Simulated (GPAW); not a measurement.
# Work function of 1T-TiSSe monolayer at several levels

How far do functional and basis move the work function of 1T-TiSSe monolayer?

Main program and level: GPAW 26.7.0; GPAW, PAW setups; layer in a repeated cell with vacuum, relaxation of atoms and in-plane cell, in the first sound run; inputs show where later runs differ.

## 1. Starting point

The cell holds 3 atoms: 1 Se, 1 Ti and 1 S. Its edges and angles: a = 3.475 Å, b = 3.475 Å, c = 19.255 Å, α = 90.0°, β = 90.0°, γ = 120.0°. Vacuum lies along c.

Structure file:

```cif
data_structure
_symmetry_space_group_name_H-M 'P 1'
_symmetry_Int_Tables_number 1
_cell_length_a 3.4750
_cell_length_b 3.4750
_cell_length_c 19.2548
_cell_angle_alpha 90.000
_cell_angle_beta 90.000
_cell_angle_gamma 120.000
_cell_volume 201.36
loop_
_atom_site_label
_atom_site_type_symbol
_atom_site_fract_x
_atom_site_fract_y
_atom_site_fract_z
_atom_site_occupancy
Se1 Se 0.66667 0.33333 0.41548 1
Ti2 Ti 0.00000 0.00000 0.50619 1
S3 S 0.33333 0.66667 0.58452 1
```

## 2. Relaxing the atoms

Forces are removed first; all later runs use this geometry.

Contents of run.py:

```python
import json
import numpy as np
from ase import Atoms
from ase.filters import FrechetCellFilter
from ase.optimize import BFGS
from gpaw import GPAW, PW

slab = Atoms(
    ['Se', 'Ti', 'S'],
    positions=[
        [1.73750, 1.00315, 8.00000],
        [0.00000, 0.00000, 9.74654],
        [-0.00000, 2.00629, 11.25481]],
    cell=[[3.475, 0.0, 0.0], [-1.7375, 3.00944, 0.0], [0.0, 0.0, 19.2548]],
    pbc=[True, True, True])

slab.calc = GPAW(mode=PW(600), xc='PBE', kpts={'size': (9, 9, 1), 'gamma': True},
                 occupations={'name': 'fermi-dirac', 'width': 0.05}, nbands='160%',
                 convergence={'density': 1e-05}, maxiter=200,
                 symmetry={'tolerance': 1e-3}, txt='slab.txt')
result = {}
# The in-plane cell is free; stress needs a cell that repeats along all three vectors
path = []
opt = BFGS(FrechetCellFilter(slab, mask=[1, 1, 0, 0, 0, 1]), maxstep=0.2)
opt.attach(lambda: path.append((slab.get_potential_energy(), slab.positions.tolist(), slab.get_forces().tolist())))
result['relaxed'] = bool(opt.run(fmax=0.02, steps=45))
result['path'] = path
result['cell'] = slab.cell.tolist()
print('in-plane lattice', slab.cell.cellpar().round(4)[[0, 1, 5]])
energy = slab.get_potential_energy()
fermi = slab.calc.get_fermi_level()
v = slab.calc.get_electrostatic_potential().mean((0, 1)) - fermi
n = slab.calc.get_pseudo_density().mean((0, 1))
L = slab.cell[2, 2]
z = np.arange(len(v)) * L / len(v)
low, high = slab.positions[:, 2].min(), slab.positions[:, 2].max()
below, above = np.interp([low - 5.8, high + 5.8], z, v)
slopes = [np.interp(x, z, np.gradient(v, z)) for x in (low - 5.8, high + 5.8)]
eps = np.array([[slab.calc.get_eigenvalues(k, s) for k in range(len(slab.calc.get_ibz_k_points()))]
                for s in range(slab.calc.get_number_of_spins())]) - fermi
top, bottom = eps[eps < 0].max(), eps[eps > 0].min()
dipole = slab.get_dipole_moment()[2]
print(f'energy {energy:.4f} eV, Fermi level {fermi:.4f} eV, dipole {dipole:.5f} e A')
print(f'potential 5.8 A off the faces, from the Fermi level: lower {below:.4f} eV, upper {above:.4f} eV')
print(f'slope of the potential there: lower {slopes[0]:.5f}, upper {slopes[1]:.5f} eV/A')
print(f'nearest levels on the mesh: {top:.4f} and {bottom:.4f} eV')
print('magnetic moment', round(slab.get_magnetic_moment(), 3))
result.update(energy=energy, fermi=fermi, dipole=dipole, below=below, above=above, slopes=slopes, edges=[top, bottom],
              z=z.tolist(), v=v.tolist(), n=n.tolist(), positions=slab.positions.tolist(),
              forces=slab.get_forces(apply_constraint=False).tolist(), moments=slab.get_magnetic_moments().tolist())
json.dump(result, open('result.json', 'w'))
```

Command:

```bash
> OMP_NUM_THREADS=1 OPENBLAS_NUM_THREADS=1 python run.py
```

What it wrote:

```text
Step          Energy          fmax
BFGS:    0      -17.695491        1.569515
BFGS:    1      -17.759394        1.310424
BFGS:    2      -17.884750        0.366784
BFGS:    3      -17.891732        0.205928
BFGS:    4      -17.894803        0.173796
BFGS:    5      -17.903220        0.184228
BFGS:    6      -17.904778        0.175713
BFGS:    7      -17.907000        0.080165
BFGS:    8      -17.907519        0.027077
BFGS:    9      -17.907571        0.003369
in-plane lattice [  3.4708   3.4708 120.    ]
energy -17.9047 eV, Fermi level -1.9163 eV, dipole -0.00569 e A
potential 5.8 A off the faces, from the Fermi level: lower 5.4483 eV, upper 5.4726 eV
slope of the potential there: lower -0.00519, upper -0.00519 eV/A
nearest levels on the mesh: -0.3083 and 0.0427 eV
magnetic moment 0.0
```

Wall time 2.4 min (1 thread of Intel Xeon Platinum 8559C (Emerald Rapids), shared host); peak memory 0.38 GiB.

This step gave:

```
dipole along the normal                    : -0.005695 e·Å
levels nearest the Fermi level on the mesh : -0.3083, 0.04265 eV from the Fermi level
```

The electrostatic potential energy of an electron (without an applied field's), less the Fermi level, planar mean by z:

z (Å), electrostatic potential energy of an electron (without an applied field's), less the Fermi level, planar mean (eV) and a bar from the least value:
```
      0.0        5.5 ##############################
      0.5        5.5 ##############################
      1.0        5.5 ##############################
      1.5        5.5 ##############################
      2.0        5.5 ##############################
      2.5        5.4 ##############################
      3.0        5.4 ##############################
      3.5        5.4 ##############################
      4.0        5.4 ##############################
      4.5        5.4 ##############################
      5.0        5.4 ##############################
      5.5        5.4 ##############################
      6.0        5.3 ##############################
      6.5        5.1 #############################
      7.0        3.8 ############################
      7.5       -1.7 ####################
      8.0      -16.1 
      8.5      -10.2 ########
      9.0       -4.0 #################
      9.5      -11.1 #######
     10.0      -11.9 ######
     10.5       -6.5 #############
     11.0      -15.0 ##
     11.5       -5.7 ##############
     12.0        2.9 ##########################
     12.5        5.0 #############################
     13.0        5.4 ##############################
     13.5        5.5 ##############################
     14.0        5.5 ##############################
     14.5        5.5 ##############################
     15.0        5.5 ##############################
     15.5        5.5 ##############################
     16.0        5.5 ##############################
     16.5        5.5 ##############################
     17.0        5.5 ##############################
     17.5        5.5 ##############################
     18.0        5.5 ##############################
     18.5        5.5 ##############################
     19.0        5.5 ##############################
```

The pseudo valence density, planar mean by z:

```csv
z (Å),"pseudo valence density, planar mean (e/Å³)"
0.00,0
0.52,0
1.03,0
1.55,0
2.06,0
2.58,0
3.09,1.4e-6
3.61,2.8e-6
4.13,1.6e-5
4.64,6.9e-5
5.16,3.2e-4
5.67,0.00148
6.19,0.00708
6.70,0.0342
7.22,0.148
7.74,0.352
8.25,0.251
8.77,0.374
9.28,0.546
9.80,1.18
10.32,0.545
10.83,0.432
11.35,0.364
11.86,0.191
12.38,0.0437
12.89,0.00832
13.41,0.00159
13.93,3.1e-4
14.44,6.1e-5
14.96,1.3e-5
15.47,2.1e-6
15.99,0
16.50,0
17.02,0
17.54,0
18.05,0
18.57,0
19.08,0
```

The relaxation lowered the energy of the cell by 0.215 eV (energies extrapolated to zero smearing; the optimiser's log prints free energies). The largest force left on a free atom is 0.0034 eV/Å.

## 3. The slab's potential

The work function is the vacuum plateau of the electrostatic potential less the Fermi level; a dipole layer lets the two faces have plateaus of their own.

This step: GPAW, PAW setups; slab in vacuum (GPAW 26.7.0).

The cell differs from the one that the last finished run ended in (c 19.255 → 18.974 Å).

Edit run.py of step 2 so:

```diff
@@ -3,4 +3,2 @@
 from ase import Atoms
-from ase.filters import FrechetCellFilter
-from ase.optimize import BFGS
 from gpaw import GPAW, PW
@@ -10,21 +8,14 @@
     positions=[
-        [1.73750, 1.00315, 8.00000],
-        [0.00000, 0.00000, 9.74654],
-        [-0.00000, 2.00629, 11.25481]],
-    cell=[[3.475, 0.0, 0.0], [-1.7375, 3.00944, 0.0], [0.0, 0.0, 19.2548]],
-    pbc=[True, True, True])
+        [1.73540, 1.00194, 8.00000],
+        [0.00000, 0.00000, 9.62995],
+        [0.00000, 2.00386, 10.97427]],
+    cell=[[3.47079, -0.0, 0.0], [-1.7354, 3.0058, 0.0], [0.0, 0.0, 18.9743]],
+    pbc=[True, True, False])
 
-slab.calc = GPAW(mode=PW(600), xc='PBE', kpts={'size': (9, 9, 1), 'gamma': True},
+slab.calc = GPAW(mode=PW(400), xc='PBE', kpts={'size': (9, 9, 1), 'gamma': True},
                  occupations={'name': 'fermi-dirac', 'width': 0.05}, nbands='160%',
                  convergence={'density': 1e-05}, maxiter=200,
+                 poissonsolver={'dipolelayer': 'xy'},
                  symmetry={'tolerance': 1e-3}, txt='slab.txt')
 result = {}
-# The in-plane cell is free; stress needs a cell that repeats along all three vectors
-path = []
-opt = BFGS(FrechetCellFilter(slab, mask=[1, 1, 0, 0, 0, 1]), maxstep=0.2)
-opt.attach(lambda: path.append((slab.get_potential_energy(), slab.positions.tolist(), slab.get_forces().tolist())))
-result['relaxed'] = bool(opt.run(fmax=0.02, steps=45))
-result['path'] = path
-result['cell'] = slab.cell.tolist()
-print('in-plane lattice', slab.cell.cellpar().round(4)[[0, 1, 5]])
 energy = slab.get_potential_energy()
```

What it wrote:

```text
energy -17.8266 eV, Fermi level -1.8632 eV, dipole -0.00417 e A
potential 5.8 A off the faces, from the Fermi level: lower 5.4237 eV, upper 5.4979 eV
slope of the potential there: lower -0.00000, upper 0.00005 eV/A
nearest levels on the mesh: -0.3097 and 0.0427 eV
magnetic moment 0.0
```

It took 16 s on 1 thread; peak memory 0.19 GiB.

Numbers from this step:

- dipole along the normal: -0.004170 e·Å
- levels nearest the Fermi level on the mesh: -0.3097, 0.04267 eV from the Fermi level
- upper work function: 5.498 eV
- lower work function: 5.424 eV

Electrostatic potential energy of an electron (without an applied field's), less the Fermi level, planar mean against z:

```csv
z (Å),"electrostatic potential energy of an electron (without an applied field's), less the Fermi level, planar mean (eV)"
0.0,5.46
0.5,5.42
1.0,5.42
1.5,5.42
2.0,5.42
2.5,5.42
3.0,5.42
3.5,5.42
4.0,5.42
4.5,5.42
5.0,5.42
5.5,5.40
6.0,5.30
6.5,4.88
7.0,2.95
7.5,-4.83
8.0,-17.8
8.5,-7.03
9.0,-4.92
9.5,-13.2
10.0,-9.63
10.5,-7.64
11.0,-15.2
11.5,-2.33
12.0,3.80
12.5,5.15
13.0,5.43
13.5,5.48
14.0,5.49
14.5,5.50
15.0,5.50
15.5,5.50
16.0,5.50
16.5,5.50
17.0,5.50
17.5,5.50
18.0,5.50
18.5,5.50
```

Table of pseudo valence density, planar mean by z:

```csv
z (Å),"pseudo valence density, planar mean (e/Å³)"
4,1.4e-5
5,3.1e-4
6,0.00628
7,0.120
8,0.202
9,0.423
10,0.773
11,0.354
12,0.0937
13,0.00407
14,1.7e-4
15,7.3e-6
```

The potential is flat to 5.1e-5 eV/Å where it is read, so the vacuum is wide enough.

## 4. Self-consistent run: xc = "vdW-DF2"

The same geometry under vdW-DF2, to see how far the functional moves the levels against the vacuum (the van der Waals functionals take revPBE setups).

Edit run.py of step 3 so:

```diff
@@ -14,3 +14,3 @@
 
-slab.calc = GPAW(mode=PW(400), xc='PBE', kpts={'size': (9, 9, 1), 'gamma': True},
+slab.calc = GPAW(mode=PW(400), xc='vdW-DF2', kpts={'size': (9, 9, 1), 'gamma': True},
                  occupations={'name': 'fermi-dirac', 'width': 0.05}, nbands='160%',
```

What it wrote:

```text
energy -151.6396 eV, Fermi level -2.0766 eV, dipole -0.00525 e A
potential 5.8 A off the faces, from the Fermi level: lower 5.7292 eV, upper 5.8221 eV
slope of the potential there: lower -0.00005, upper 0.00007 eV/A
nearest levels on the mesh: -0.3638 and 0.0443 eV
magnetic moment 0.0
```

Run time: 27 s. Hardware: 1 thread; peak memory 0.35 GiB.

This step gave:

- dipole along the normal: -0.005245 e·Å
- levels nearest the Fermi level on the mesh: -0.3638, 0.04430 eV from the Fermi level
- upper work function: 5.822 eV
- lower work function: 5.729 eV

Table of electrostatic potential energy of an electron (without an applied field's), less the Fermi level, planar mean by z:

```csv
z (Å),"electrostatic potential energy of an electron (without an applied field's), less the Fermi level, planar mean (eV)"
0.0,5.78
0.5,5.73
1.0,5.73
1.5,5.73
2.0,5.73
2.5,5.73
3.0,5.73
3.5,5.73
4.0,5.73
4.5,5.73
5.0,5.72
5.5,5.69
6.0,5.58
6.5,5.09
7.0,3.06
7.5,-4.82
8.0,-17.9
8.5,-7.17
9.0,-5.10
9.5,-13.3
10.0,-9.73
10.5,-7.64
11.0,-15.2
11.5,-2.22
12.0,3.99
12.5,5.42
13.0,5.74
13.5,5.80
14.0,5.82
14.5,5.82
15.0,5.82
15.5,5.82
16.0,5.82
16.5,5.82
17.0,5.82
17.5,5.82
18.0,5.82
18.5,5.82
```

Table of pseudo valence density, planar mean by z:

```csv
z (Å),"pseudo valence density, planar mean (e/Å³)"
0.00,0
0.63,0
1.26,0
1.90,0
2.53,1.9e-6
3.16,2.9e-6
3.79,1.8e-5
4.43,7.5e-5
5.27,8.4e-4
5.90,0.00514
6.54,0.0319
7.17,0.179
7.80,0.282
8.43,0.410
9.07,0.453
9.70,1.17
10.33,0.467
10.96,0.352
11.60,0.254
12.23,0.0471
12.86,0.00675
13.49,9.7e-4
14.34,7.3e-5
14.97,1.2e-5
15.60,2.4e-6
16.23,1.4e-6
16.87,0
17.50,0
18.13,0
18.76,0
```

Force by atom:

```csv
atom,x (eV/Å),y (eV/Å),z (eV/Å),size
Se1,0.000,0.000,-0.584,0.584
Ti2,0.000,0.000,0.095,0.095
S3,0.000,0.000,0.486,0.486
```

The upper face's work function is 5.822 eV, against 5.498 eV in the first plane-wave PBE run at this geometry.

## 5. Self-consistent run: xc = "RPBE"

The same geometry under RPBE, to see how far the functional moves the levels against the vacuum.

Edit run.py of step 4 so:

```diff
@@ -14,3 +14,3 @@
 
-slab.calc = GPAW(mode=PW(400), xc='vdW-DF2', kpts={'size': (9, 9, 1), 'gamma': True},
+slab.calc = GPAW(mode=PW(400), xc='RPBE', kpts={'size': (9, 9, 1), 'gamma': True},
                  occupations={'name': 'fermi-dirac', 'width': 0.05}, nbands='160%',
```

What it wrote:

```text
energy -16.8314 eV, Fermi level -1.7539 eV, dipole -0.00493 e A
potential 5.8 A off the faces, from the Fermi level: lower 5.3106 eV, upper 5.3980 eV
slope of the potential there: lower -0.00000, upper 0.00005 eV/A
nearest levels on the mesh: -0.3312 and 0.0428 eV
magnetic moment 0.0
```

Wall time 16 s (1 thread); peak memory 0.19 GiB.

This step gave:

- dipole along the normal: -0.004930 e·Å
- levels nearest the Fermi level on the mesh: -0.3312, 0.04276 eV from the Fermi level
- upper work function: 5.398 eV
- lower work function: 5.311 eV

Electrostatic potential energy of an electron (without an applied field's), less the Fermi level, planar mean against z:

z (Å), electrostatic potential energy of an electron (without an applied field's), less the Fermi level, planar mean (eV) and a bar from the least value:
```
      0.0        5.4 ##############################
      0.5        5.3 ##############################
      1.0        5.3 ##############################
      1.5        5.3 ##############################
      2.0        5.3 ##############################
      2.5        5.3 ##############################
      3.0        5.3 ##############################
      3.5        5.3 ##############################
      4.0        5.3 ##############################
      4.5        5.3 ##############################
      5.0        5.3 ##############################
      5.5        5.3 ##############################
      6.0        5.2 ##############################
      6.5        4.8 #############################
      7.0        2.8 ###########################
      7.5       -4.9 #################
      8.0      -17.9 
      8.5       -7.1 ##############
      9.0       -5.1 #################
      9.5      -13.3 ######
     10.0       -9.8 ##########
     10.5       -7.8 #############
     11.0      -15.3 ###
     11.5       -2.4 ####################
     12.0        3.7 ############################
     12.5        5.0 ##############################
     13.0        5.3 ##############################
     13.5        5.4 ##############################
     14.0        5.4 ##############################
     14.5        5.4 ##############################
     15.0        5.4 ##############################
     15.5        5.4 ##############################
     16.0        5.4 ##############################
     16.5        5.4 ##############################
     17.0        5.4 ##############################
     17.5        5.4 ##############################
     18.0        5.4 ##############################
     18.5        5.4 ##############################
```

The upper face's work function is 5.398 eV, against 5.498 eV in the first plane-wave PBE run at this geometry.

## 6. Self-consistent run: xc = "revPBE"

The same geometry under revPBE, to see how far the functional moves the levels against the vacuum.

Edit run.py of step 5 so:

```diff
@@ -14,3 +14,3 @@
 
-slab.calc = GPAW(mode=PW(400), xc='RPBE', kpts={'size': (9, 9, 1), 'gamma': True},
+slab.calc = GPAW(mode=PW(400), xc='revPBE', kpts={'size': (9, 9, 1), 'gamma': True},
                  occupations={'name': 'fermi-dirac', 'width': 0.05}, nbands='160%',
```

What it wrote:

```text
energy -16.9671 eV, Fermi level -1.7655 eV, dipole -0.00474 e A
potential 5.8 A off the faces, from the Fermi level: lower 5.3153 eV, upper 5.3995 eV
slope of the potential there: lower -0.00000, upper 0.00005 eV/A
nearest levels on the mesh: -0.3253 and 0.0427 eV
magnetic moment 0.0
```

Run time: 16 s. Hardware: 1 thread; peak memory 0.19 GiB.

Numbers from this step:

```yaml
dipole_along_the_normal: -0.004745 e·Å
levels_nearest_the_fermi_level_on_the_mesh: -0.3253, 0.04269 eV from the Fermi level
upper_work_function: 5.399 eV
lower_work_function: 5.315 eV
```

Electrostatic potential energy of an electron (without an applied field's), less the Fermi level, planar mean against z:

```csv
z (Å),"electrostatic potential energy of an electron (without an applied field's), less the Fermi level, planar mean (eV)"
0.0,5.36
0.5,5.32
1.0,5.32
1.5,5.32
2.0,5.32
2.5,5.32
3.0,5.32
3.5,5.32
4.0,5.32
4.5,5.31
5.0,5.31
5.5,5.29
6.0,5.20
6.5,4.78
7.0,2.87
7.5,-4.90
8.0,-17.9
8.5,-7.12
9.0,-5.01
9.5,-13.2
10.0,-9.73
10.5,-7.73
11.0,-15.3
11.5,-2.40
12.0,3.72
12.5,5.06
13.0,5.33
13.5,5.38
14.0,5.40
14.5,5.40
15.0,5.40
15.5,5.40
16.0,5.40
16.5,5.40
17.0,5.40
17.5,5.40
18.0,5.40
18.5,5.40
```

The upper face's work function is 5.399 eV, against 5.498 eV in the first plane-wave PBE run at this geometry.

## 7. Self-consistent run: xc = "LDA"

The same geometry under LDA, to see how far the functional moves the levels against the vacuum.

Edit run.py of step 6 so:

```diff
@@ -14,3 +14,3 @@
 
-slab.calc = GPAW(mode=PW(400), xc='revPBE', kpts={'size': (9, 9, 1), 'gamma': True},
+slab.calc = GPAW(mode=PW(400), xc='LDA', kpts={'size': (9, 9, 1), 'gamma': True},
                  occupations={'name': 'fermi-dirac', 'width': 0.05}, nbands='160%',
```

What it wrote:

```text
energy -19.7788 eV, Fermi level -2.1521 eV, dipole -0.00152 e A
potential 5.8 A off the faces, from the Fermi level: lower 5.7250 eV, upper 5.7531 eV
slope of the potential there: lower -0.00000, upper 0.00005 eV/A
nearest levels on the mesh: -0.2640 and 0.0424 eV
magnetic moment 0.0
```

Run time: 15 s. Hardware: 1 thread; peak memory 0.19 GiB.

Numbers from this step:

| Item | Value |
| --- | --- |
| dipole along the normal | -0.001518 e·Å |
| levels nearest the Fermi level on the mesh | -0.2640, 0.04239 eV from the Fermi level |
| upper work function | 5.753 eV |
| lower work function | 5.725 eV |

The upper face's work function is 5.753 eV, against 5.498 eV in the first plane-wave PBE run at this geometry.

(Continued in part 2 of 2.)

[Logs are printed without paths, hosts, clocks, repeated set-up lines and the standing remarks that a program may print on its own settings, such as how far it seeks lower states.]

[Hosts, paths, dates, database ids (printed as entryN), source tags and the programs' standing remarks are cut or masked in the printed files.]
